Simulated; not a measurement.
## Simulated STM of Rh(110)-(2x1)-K surface alloy

Wanted: filled- and empty-state images of Rh(110)-(2x1)-K surface alloy.

Main program and level: unnamed code; plane-wave DFT, PBE-D3(BJ), built-in PAW, in the first sound run; inputs show where later runs differ.

**1. The structure**

The cell holds 10 atoms: 9 Rh and 1 K. Cell: a = 3.800 Å, b = 5.374 Å, c = 23.650 Å, α = 90.0°, β = 90.0°, γ = 90.0°. Vacuum lies along c.

As a file:

```cif
data_structure
_symmetry_space_group_name_H-M 'P 1'
_symmetry_Int_Tables_number 1
_cell_length_a 3.8000
_cell_length_b 5.3740
_cell_length_c 23.6500
_cell_angle_alpha 90.000
_cell_angle_beta 90.000
_cell_angle_gamma 90.000
_cell_volume 482.96
loop_
_atom_site_label
_atom_site_type_symbol
_atom_site_fract_x
_atom_site_fract_y
_atom_site_fract_z
_atom_site_occupancy
Rh1 Rh 0.00000 0.00000 0.35941 1
Rh2 Rh 0.00000 0.50000 0.35941 1
Rh3 Rh 0.50000 0.25000 0.41622 1
Rh4 Rh 0.50000 0.75000 0.41622 1
Rh5 Rh 0.00000 0.00000 0.47302 1
Rh6 Rh 0.00000 0.50000 0.47302 1
Rh7 Rh 0.50000 0.25000 0.52983 1
Rh8 Rh 0.50000 0.75000 0.52983 1
Rh9 Rh 0.00000 0.00000 0.58664 1
K10 K 0.00000 0.50000 0.64059 1
```

**2. Relaxing the slab**

The structure is relaxed first, because levels and dipoles at a surface follow the positions of the outer atoms.

input.yaml reads:

```yaml
crystal:
  lattice:
    - [3.8, 0.0, 0.0]
    - [0.0, 5.374011537, 0.0]
    - [0.0, 0.0, 23.650011537]
  atoms:
    - { symbol: Rh, position: [0.0, 0.0, 0.3594078585] }
    - { symbol: Rh, position: [0.0, 0.5, 0.3594078585] }
    - { symbol: Rh, position: [0.5, 0.25, 0.4162155637] }
    - { symbol: Rh, position: [0.5, 0.75, 0.4162155637] }
    - { symbol: Rh, position: [0.0, 0.0, 0.473023269] }
    - { symbol: Rh, position: [0.0, 0.5, 0.473023269] }
    - { symbol: Rh, position: [0.5, 0.25, 0.5298309742] }
    - { symbol: Rh, position: [0.5, 0.75, 0.5298309742] }
    - { symbol: Rh, position: [0.0, 0.0, 0.5866386794] }
    - { symbol: K, position: [0.0, 0.5, 0.6405921415] }
kpoints:
  mp_grid: { grid: [7, 5, 1] }
hamiltonian:
  xc: pbe
  dispersion: d3bj
scf:
  occupations: { method: fermi_dirac, width: 0.1 }
  convergence: { dr2_threshold: 1.0e-08 }
efield:
  axis: 3
  dipole_correction: true
  ramp_position: 0.97
  ramp_width: 0.06
relax:
  f_tol: 0.015
  max_steps: 90
  constraints: [{ sites: [0, 1, 2, 3] }]
output:
  write_potential: true
  write_density: true
  volumetric_format: npy
```

The run is started by

```console
$ dft run input.yaml --threads 4 --pin off --max-ram 6144MiB --backend cpu --events-out ev --progress --plain --runs-dir out
```

Numbers of over 12 decimals in the logs are rounded to 6 here.

The log of the run:

```text
Engine: dft, x86_64-unknown-linux-gnu
Pseudopotentials: kind: paw
Pseudopotential: Rh, paw, valence charge 17, recommended cutoff 420 eV (normal), Rh.paw
Pseudopotential: K, paw, valence charge 9, recommended cutoff 420 eV (normal), K.paw
Functional definition: PBE
  parameter kappa = 0.804
  parameter beta = 0.066725
  exchange = pbe_x(kappa = kappa, mu = beta*pi^2/3)
  correlation = pbe_c(beta = beta)
Crystal: 10 atoms, lattice volume = 482.963 Å³
Basis set: ecut = 420 eV, 9383 PW (Γ), exchange–correlation on 54×72×320 points (8 copies of the dense FFT grid, shifted against one another)
Bands: 98, of which v1, the nominal top of the filled ones, is band 81 counted from 1 (80 counted from 0)
Symmetry: 4 space group operations
Space group: Pmm2 (ITA 25), of the structure as read, at distance tolerance 7.8e-5 Å
k-points: 12 of 35
Non-local potential: Rh, projectors of the file, l = 0: 3, l = 1: 2, l = 2: 2, l = 3: 1
Non-local potential: K, projectors of the file, l = 0: 3, l = 1: 2, l = 2: 2
PAW form: soft (Blöchl's): semilocal exchange-correlation on the pseudo side does not see the compensation charge
PAW one-centre angular grid: Rh, 590 points (default); XC on 64 Gauss nodes
PAW one-centre angular grid: K, 110 points (default); XC on 64 Gauss nodes
Initial density: superposition of atomic densities (neutral atoms: chi_scale 0, normalization atom), corrected by the library's trained network
Initial wavefunctions: pseudopotential atomic-orbital guess
Functional: x = pbe(κ = 0.804, μ = 0.219515), c = pbe(β = 0.066725)
SCF iter   1: F=—  HF=-59162.397127 eV  |F-HF|=—  |Δ(HF+E_count)|=         —  Δρ=8.30e-3  dr2=2.04e0  ethr=1.77e-3  p=0.235 e·Å  D=8.82e-2 V/Å  ΔV_dip=-2.09 eV  dr2_dipole=6.32e-1  V_vac-E_F(+/−)=2.31/4.39 eV  ⟨swp⟩=8.2  Hψ=5011  notcnv=0  defer=7
efield: sawtooth ramp at fractional position 0.9700 (set: `efield.ramp_position`, or a place that a band, a saddle search or an elastic batch's reference lends), width 0.0600; the density the first Hamiltonian is built on has a dipole p = 0.235 e·Å; the dipole correction subtracts the counter field D = 8.82e-2 V/Å, which shifts the + side's vacuum level by -2.09 eV against the − side's; the planar-averaged density in the ramp window peaks in size at 2.4e-5 e/Å³
preconditioner: auto → LDOS  [metal: Δε(μ)=0.030 eV  Ē_g=5.406 eV  σ=0.100 eV  W_gap=0.08  n_scr=96 (ndim 8)  ℏωp=15.9 eV  f_vac=0.615  D(μ)=19.37/eV (n_scr^D=166)  β→1.0]
SCF iter   2: F=—  HF=-59162.374458 eV  |F-HF|=—  |Δ(HF+E_count)|=   2.27e-2  Δρ=2.61e-3  dr2=2.31e-2  ethr=1.26e-3  p=0.270 e·Å  D=1.01e-1 V/Å  ΔV_dip=-2.39 eV  dr2_dipole=9.34e-4  V_vac-E_F(+/−)=2.14/4.53 eV  ⟨swp⟩=2.0  Hψ=1440  notcnv=0  defer=21
SCF iter   3: F=—  HF=-59162.379980 eV  |F-HF|=—  |Δ(HF+E_count)|=   5.52e-3  Δρ=1.83e-3  dr2=1.23e-2  ethr=1.43e-5  p=0.273 e·Å  D=1.02e-1 V/Å  ΔV_dip=-2.42 eV  dr2_dipole=1.27e-3  V_vac-E_F(+/−)=2.11/4.52 eV  ⟨swp⟩=3.2  Hψ=2868  notcnv=0  defer=21
SCF iter   4: F=—  HF=-59162.378146 eV  |F-HF|=—  |Δ(HF+E_count)|=   1.83e-3  Δρ=3.28e-4  dr2=8.58e-4  ethr=7.58e-6  p=0.275 e·Å  D=1.03e-1 V/Å  ΔV_dip=-2.43 eV  dr2_dipole=2.80e-5  V_vac-E_F(+/−)=2.10/4.53 eV  ⟨swp⟩=2.2  Hψ=1631  notcnv=0  defer=21
SCF iter   5: F=—  HF=-59162.378492 eV  |F-HF|=—  |Δ(HF+E_count)|=   3.46e-4  Δρ=1.47e-4  dr2=1.60e-4  ethr=5.30e-7  p=0.276 e·Å  D=1.03e-1 V/Å  ΔV_dip=-2.45 eV  dr2_dipole=9.62e-7  V_vac-E_F(+/−)=2.08/4.53 eV  ⟨swp⟩=2.1  Hψ=1705  notcnv=0  defer=21
SCF iter   6: F=—  HF=-59162.378500 eV  |F-HF|=—  |Δ(HF+E_count)|=   7.53e-6  Δρ=5.41e-5  dr2=2.37e-5  ethr=9.85e-8  p=0.277 e·Å  D=1.04e-1 V/Å  ΔV_dip=-2.45 eV  dr2_dipole=4.25e-11  V_vac-E_F(+/−)=2.07/4.52 eV  ⟨swp⟩=2.1  Hψ=1667  notcnv=0  defer=21
SCF iter   7: F=—  HF=-59162.378342 eV  |F-HF|=—  |Δ(HF+E_count)|=   1.58e-4  Δρ=1.88e-5  dr2=3.35e-6  ethr=1.46e-8  p=0.277 e·Å  D=1.04e-1 V/Å  ΔV_dip=-2.45 eV  dr2_dipole=3.38e-7  V_vac-E_F(+/−)=2.07/4.52 eV  ⟨swp⟩=1.8  Hψ=1429  notcnv=0  defer=21
SCF iter   8: F=—  HF=-59162.377892 eV  |F-HF|=—  |Δ(HF+E_count)|=   4.49e-4  Δρ=6.29e-6  dr2=3.40e-7  ethr=2.07e-9  p=0.277 e·Å  D=1.04e-1 V/Å  ΔV_dip=-2.45 eV  dr2_dipole=5.55e-11  V_vac-E_F(+/−)=2.07/4.52 eV  ⟨swp⟩=2.1  Hψ=1486  notcnv=0  defer=19
SCF iter   9: F=—  HF=-59162.377893 eV  |F-HF|=—  |Δ(HF+E_count)|=   4.50e-7  Δρ=2.21e-6  dr2=4.43e-8  ethr=2.10e-10  p=0.277 e·Å  D=1.04e-1 V/Å  ΔV_dip=-2.45 eV  dr2_dipole=1.83e-9  V_vac-E_F(+/−)=2.07/4.52 eV  ⟨swp⟩=2.1  Hψ=1506  notcnv=0  defer=19
SCF iter  10: F=-59162.377893 eV  HF=-59162.377893 eV  |F-HF|=2.79e-9  |Δ(HF+E_count)|=   5.39e-8  Δρ=8.64e-7  dr2=7.20e-9  ethr=6.17e-12  p=0.277 e·Å  D=1.04e-1 V/Å  ΔV_dip=-2.45 eV  dr2_dipole=1.33e-9  V_vac-E_F(+/−)=2.07/4.52 eV  ⟨swp⟩=9.2  Hψ=8064  notcnv=0
SCF 1 converged in 10 iterations: F = -59162.377893 eV  dr2 = 7.20e-9
  greatest PAW one-centre occupation: 1.000 electrons in one spin orbital (limit 2), on the Rh atom at site 4 (counted from 0), in its partial waves of l = 0
relax step   1: F+E_penalty+E_count = -59162.37789296 eV  Δ(F+E_penalty+E_count) = +0.000e0 eV  max|allowed force component| = 1.137e0 eV/Å  Δτ_max = 0.0000 Å  (10 SCF iters, accepted)
Initial density: handed on by an earlier stage of this run
Initial wavefunctions: those handed on with the density
iter 1 solved again at ethr=2.70e-3 eV; its pass at ethr=3.10e-3 eV (dr2=4.38e0 eV) is discarded
SCF iter   1: F=—  HF=-59162.544929 eV  |F-HF|=—  |Δ(HF+E_count)|=         —  Δρ=1.31e-2  dr2=3.64e0  ethr=2.70e-3  p=0.277 e·Å  D=1.04e-1 V/Å  ΔV_dip=-2.45 eV  dr2_dipole=8.61e-1  V_vac-E_F(+/−)=2.04/4.50 eV  ⟨swp⟩=1.0  Hψ=4057  notcnv=0  defer=18
efield: sawtooth ramp at fractional position 0.9700 (set: `efield.ramp_position`, or a place that a band, a saddle search or an elastic batch's reference lends), width 0.0600; the density the first Hamiltonian is built on has a dipole p = 0.277 e·Å; the dipole correction subtracts the counter field D = 1.04e-1 V/Å, which shifts the + side's vacuum level by -2.45 eV against the − side's; the planar-averaged density in the ramp window peaks in size at 2.5e-6 e/Å³
preconditioner: auto → LDOS  [metal: Δε(μ)=0.023 eV  Ē_g=5.503 eV  σ=0.100 eV  W_gap=0.06  n_scr=96 (ndim 8)  ℏωp=15.9 eV  f_vac=0.619  D(μ)=19.08/eV (n_scr^D=158)  β→1.0]
SCF iter   2: F=—  HF=-59162.450299 eV  |F-HF|=—  |Δ(HF+E_count)|=   9.46e-2  Δρ=4.20e-3  dr2=1.56e-1  ethr=2.25e-3  p=0.298 e·Å  D=1.12e-1 V/Å  ΔV_dip=-2.64 eV  dr2_dipole=1.28e-2  V_vac-E_F(+/−)=1.89/4.52 eV  ⟨swp⟩=2.3  Hψ=1254  notcnv=0  defer=20
[...]
SCF iter   8: F=—  HF=-59162.467666 eV  |F-HF|=—  |Δ(HF+E_count)|=   8.95e-7  Δρ=3.22e-6  dr2=8.24e-8  ethr=3.51e-10  p=0.291 e·Å  D=1.09e-1 V/Å  ΔV_dip=-2.58 eV  dr2_dipole=1.82e-9  V_vac-E_F(+/−)=1.94/4.52 eV  ⟨swp⟩=2.3  Hψ=1734  notcnv=0  defer=18
SCF iter   9: F=—  HF=-59162.467666 eV  |F-HF|=—  |Δ(HF+E_count)|=   7.86e-8  Δρ=1.28e-6  dr2=1.72e-8  ethr=5.09e-11  p=0.291 e·Å  D=1.09e-1 V/Å  ΔV_dip=-2.58 eV  dr2_dipole=1.26e-10  V_vac-E_F(+/−)=1.94/4.52 eV  ⟨swp⟩=2.1  Hψ=1582  notcnv=0  defer=18
SCF iter  10: F=-59162.467666 eV  HF=-59162.467666 eV  |F-HF|=4.15e-9  |Δ(HF+E_count)|=   2.24e-8  Δρ=4.24e-7  dr2=1.55e-9  ethr=6.17e-12  p=0.291 e·Å  D=1.09e-1 V/Å  ΔV_dip=-2.58 eV  dr2_dipole=1.05e-10  V_vac-E_F(+/−)=1.94/4.52 eV  ⟨swp⟩=8.9  Hψ=7688  notcnv=0
SCF 3 converged in 10 iterations: F = -59162.467666 eV  dr2 = 1.55e-9
relax step   3: F+E_penalty+E_count = -59162.46766568 eV  Δ(F+E_penalty+E_count) = -1.430e-2 eV  max|allowed force component| = 1.291e-1 eV/Å  Δτ_max = 0.0419 Å  (10 SCF iters, accepted)
SCF iter   1: F=—  HF=-59162.469373 eV  |F-HF|=—  |Δ(HF+E_count)|=         —  Δρ=5.71e-4  dr2=1.22e-3  ethr=6.57e-5  p=0.291 e·Å  D=1.09e-1 V/Å  ΔV_dip=-2.58 eV  dr2_dipole=9.59e-5  V_vac-E_F(+/−)=1.94/4.51 eV  ⟨swp⟩=2.1  Hψ=1984  notcnv=0  defer=20
efield: sawtooth ramp at fractional position 0.9700 (set: `efield.ramp_position`, or a place that a band, a saddle search or an elastic batch's reference lends), width 0.0600; the density the first Hamiltonian is built on has a dipole p = 0.291 e·Å; the dipole correction subtracts the counter field D = 1.09e-1 V/Å, which shifts the + side's vacuum level by -2.58 eV against the − side's; the planar-averaged density in the ramp window peaks in size at 3.0e-6 e/Å³
preconditioner: auto → LDOS  [metal: Δε(μ)=0.018 eV  Ē_g=5.430 eV  σ=0.100 eV  W_gap=0.05  n_scr=96 (ndim 8)  ℏωp=15.9 eV  f_vac=0.618  D(μ)=19.31/eV (n_scr^D=162)  β→1.0]
SCF iter   2: F=—  HF=-59162.469362 eV  |F-HF|=—  |Δ(HF+E_count)|=   1.13e-5  Δρ=2.93e-4  dr2=2.87e-4  ethr=7.51e-7  p=0.291 e·Å  D=1.09e-1 V/Å  ΔV_dip=-2.58 eV  dr2_dipole=9.19e-7  V_vac-E_F(+/−)=1.93/4.51 eV  ⟨swp⟩=2.0  Hψ=1928  notcnv=0  defer=20
SCF iter   3: F=—  HF=-59162.469323 eV  |F-HF|=—  |Δ(HF+E_count)|=   3.88e-5  Δρ=8.46e-5  dr2=8.24e-5  ethr=1.77e-7  p=0.291 e·Å  D=1.09e-1 V/Å  ΔV_dip=-2.58 eV  dr2_dipole=8.28e-6  V_vac-E_F(+/−)=1.93/4.51 eV  ⟨swp⟩=2.0  Hψ=1742  notcnv=0  defer=20
SCF iter   4: F=—  HF=-59162.469120 eV  |F-HF|=—  |Δ(HF+E_count)|=   2.03e-4  Δρ=3.65e-5  dr2=9.12e-6  ethr=5.09e-8  p=0.291 e·Å  D=1.09e-1 V/Å  ΔV_dip=-2.58 eV  dr2_dipole=1.05e-6  V_vac-E_F(+/−)=1.93/4.51 eV  ⟨swp⟩=2.1  Hψ=1620  notcnv=0  defer=20
SCF iter   5: F=—  HF=-59162.468695 eV  |F-HF|=—  |Δ(HF+E_count)|=   4.25e-4  Δρ=9.69e-6  dr2=1.48e-6  ethr=5.63e-9  p=0.291 e·Å  D=1.09e-1 V/Å  ΔV_dip=-2.58 eV  dr2_dipole=1.63e-7  V_vac-E_F(+/−)=1.93/4.51 eV  ⟨swp⟩=2.2  Hψ=1748  notcnv=0  defer=20
SCF iter   6: F=—  HF=-59162.468696 eV  |F-HF|=—  |Δ(HF+E_count)|=   4.37e-7  Δρ=3.56e-6  dr2=8.97e-8  ethr=9.11e-10  p=0.291 e·Å  D=1.09e-1 V/Å  ΔV_dip=-2.58 eV  dr2_dipole=5.61e-9  V_vac-E_F(+/−)=1.93/4.51 eV  ⟨swp⟩=2.2  Hψ=1640  notcnv=0  defer=20
SCF iter   7: F=—  HF=-59162.468696 eV  |F-HF|=—  |Δ(HF+E_count)|=   1.34e-7  Δρ=1.19e-6  dr2=1.38e-8  ethr=5.53e-11  p=0.291 e·Å  D=1.09e-1 V/Å  ΔV_dip=-2.58 eV  dr2_dipole=2.04e-11  V_vac-E_F(+/−)=1.93/4.51 eV  ⟨swp⟩=2.2  Hψ=1715  notcnv=0  defer=20
SCF iter   8: F=-59162.468696 eV  HF=-59162.468696 eV  |F-HF|=8.00e-11  |Δ(HF+E_count)|=   1.78e-8  Δρ=4.99e-7  dr2=4.06e-9  ethr=6.17e-12  p=0.291 e·Å  D=1.09e-1 V/Å  ΔV_dip=-2.58 eV  dr2_dipole=6.72e-11  V_vac-E_F(+/−)=1.93/4.51 eV  ⟨swp⟩=9.3  Hψ=7697  notcnv=0
SCF 4 converged in 8 iterations: F = -59162.468696 eV  dr2 = 4.06e-9
relax step   4: F+E_penalty+E_count = -59162.46869592 eV  Δ(F+E_penalty+E_count) = -1.030e-3 eV  max|allowed force component| = 1.449e-2 eV/Å  Δτ_max = 0.0121 Å  (8 SCF iters, accepted)
NSCF: frozen V_eff on 12 k-points
the band table was solved once a step of the walk had ended and its energy, with any forces and stress, was formed, with the checks that follow a solve (5630 applications of the Hamiltonian). They found nothing against the state; the energy, forces and stress were not computed again (output.eigenvalues in the input reference)
WARN: The output density's exchange-correlation potential varies sharply where the density is thin. Do not read a vacuum level from v_tot or v_xc, or from such a field of the output density. On a cell that repeats whose density bears no net charge and no dipole along the vacuum's axis use v_es (v_loc + v_h of the components); under efield.dipole_correction with no amplitude use v_es + v_field, which holds any externa [...]
SCF converged after 8 iterations
Free energy (F): -59162.468696 eV
Harris-Foulkes:  -59162.468696 eV  (|F-HF|=8.00e-11)
Internal energy: -59161.845618 eV  (E = F + TS)
E sigma→0 (E₀):  -59162.157157 eV
Entropy (-TS):   -0.623078 eV (-62.308 meV/atom)
Fermi energy:    3.867324 eV
Dipole field:    D = 0.109154 V/Å  (p = 0.291335 e·Å, saw-weighted, corrected)
Work function:   Φ+ = 1.9295 eV   Φ− = 4.5111 eV
Levels:          The Fermi level and band energies are counted from a zero that moves with the ramp; work functions are not
--- Per-component energies (eV) ---
  E_band       = -3645.942911
  E_kinetic    = 5407.167894
  E_local      = -249435.135568  (includes V_loc(G=0)·N_el)
  E_nonlocal   = 3218.449618
  E_hartree    = 121143.564981
  E_xc         = -2122.957080
  E_vxc        = -2659.003303  (∫ρ·V_xc dr)
  E_paw        = -33069.510512  (= ΣΔE_a)
  E_vpaw       = -2477.417536  (= ΣTr[D̂ρ^β])
  E_aug_tail   = 0.007727  (compensation charges beyond the density's cutoff)
  E_efield     = 0.015900  (sawtooth field / dipole correction)
  E_vefield    = 12.868443  (∫n·V_field dr)
  E_ewald      = 95700.609587
  E_disp       = -4.058166  (pairwise vdW)
  E_smearing   = -0.623078  (= −TS)
  E_closure    = -0.000000  (closes the sum)
  Σ components = -59162.468696   (vs F -59162.468696, Δ=0.00e0)
--- Forces (eV/Å), atoms counted from 1 ---
  atom   1  Rh    -0.00000000     0.00000000     0.68956629
  atom   2  Rh    -0.00000000     0.00000000     0.80581990
  atom   3  Rh    -0.00000000     0.23699841    -0.73569277
  atom   4  Rh     0.00000000    -0.23699841    -0.73569277
  atom   5  Rh     0.00000000    -0.00000000    -0.01448612
  atom   6  Rh     0.00000000    -0.00000000    -0.01059070
  atom   7  Rh    -0.00000000     0.00438513     0.00557449
  atom   8  Rh     0.00000000    -0.00438513     0.00557449
  atom   9  Rh    -0.00000000     0.00000000    -0.00671774
  atom  10  K      0.00000000    -0.00000000    -0.00336090
  max |Σ_I F_I| component: 5.82e-6 eV/Å
--- Band table (eV; the first three rows and the last of 12) ---
  k-point 0: bands = [... 77 lower, 3.7167, 3.9107, 3.9900, 3.9995, 4.0825, 4.2077, 4.2767, 4.3326, ... 13 higher]
  k-point 1: bands = [... 77 lower, 3.6766, 3.8243, 3.8723, 3.9385, 3.9985, 4.1269, 4.2281, 4.3413, ... 13 higher]
  k-point 2: bands = [... 77 lower, 3.5198, 3.5537, 3.5682, 3.7167, 3.8495, 3.8763, 3.9568, 4.0874, ... 13 higher]
  k-point 11: bands = [... 77 lower, 3.0098, 3.2106, 3.4401, 3.5529, 3.7595, 3.7930, 3.8682, 4.0921, ... 13 higher]
--- Relaxed structure (4 steps of the walk, 4 accepted, 0 SCFs on fresh bases) ---
  F+E_penalty+E_count = -59162.46869592 eV   max|allowed force component| = 1.449e-2 eV/Å
  atoms:
    - { symbol: Rh, position: [0.0, 0.0, 0.3594078585] }
    - { symbol: Rh, position: [0.0, 0.5, 0.3594078585] }
    - { symbol: Rh, position: [0.500000, 0.25, 0.416216] }
    - { symbol: Rh, position: [0.500000, 0.75, 0.416216] }
    - { symbol: Rh, position: [0, 0, 0.470504] }
    - { symbol: Rh, position: [0, 0.5, 0.473079] }
    - { symbol: Rh, position: [0.500000, 0.251890, 0.529449] }
    - { symbol: Rh, position: [0.500000, 0.748110, 0.529449] }
    - { symbol: Rh, position: [0, 0, 0.580074] }
    - { symbol: K, position: [0, 0.5, 0.639202] }
```

The job ended after 50 s (4 threads of Intel Xeon Platinum 8259CL at 2.50GHz (Skylake/Cascade Lake), shared host; peak memory 1.4 GiB; 3.2 min of CPU time).

Relaxation path:

| step | energy less that of the first step (eV) | largest force component (eV/Å) |
| --- | --- | --- |
| 1 | 0.0000 | 1.1366 |
| 2 | -0.0755 | 0.5195 |
| 3 | -0.0898 | 0.1291 |
| 4 | -0.0908 | 0.0145 |

Forces are held to the 4 operations that the run works with; a distortion that breaks them can't arise in this run.

The atoms that moved most (Å):

| atom | dx | dy | dz | length |
| --- | --- | --- | --- | --- |
| Rh9 | 0.000 | 0.000 | -0.155 | 0.155 |
| Rh5 | 0.000 | 0.000 | -0.060 | 0.060 |
| K10 | 0.000 | 0.000 | -0.033 | 0.033 |
| Rh8 | 0.000 | -0.010 | -0.009 | 0.014 |
| Rh7 | 0.000 | 0.010 | -0.009 | 0.014 |

This step gave:

```yaml
energy_at_zero_smearing: -59162.1572 eV
work_function_upper_face: 1.930 eV
work_function_lower_face: 4.511 eV
dipole_along_the_normal: 0.2913 e·Å
step_between_the_vacuum_levels: -2.582 eV
```

The relaxation took 4 steps and lowered the energy by 0.091 eV; the largest force on the free atoms ends at 0.014 eV/Å.

The work function of the upper face is 1.93 eV.

(Part 1 of 3 ends here.)

[Logs are printed without paths, hosts, clocks, repeated set-up lines and the standing remarks that a program may print on its own settings, such as how far it seeks lower states.]

[Hosts, paths, dates, database ids (printed as entryN), source tags and the programs' standing remarks are cut or masked in the printed files.]
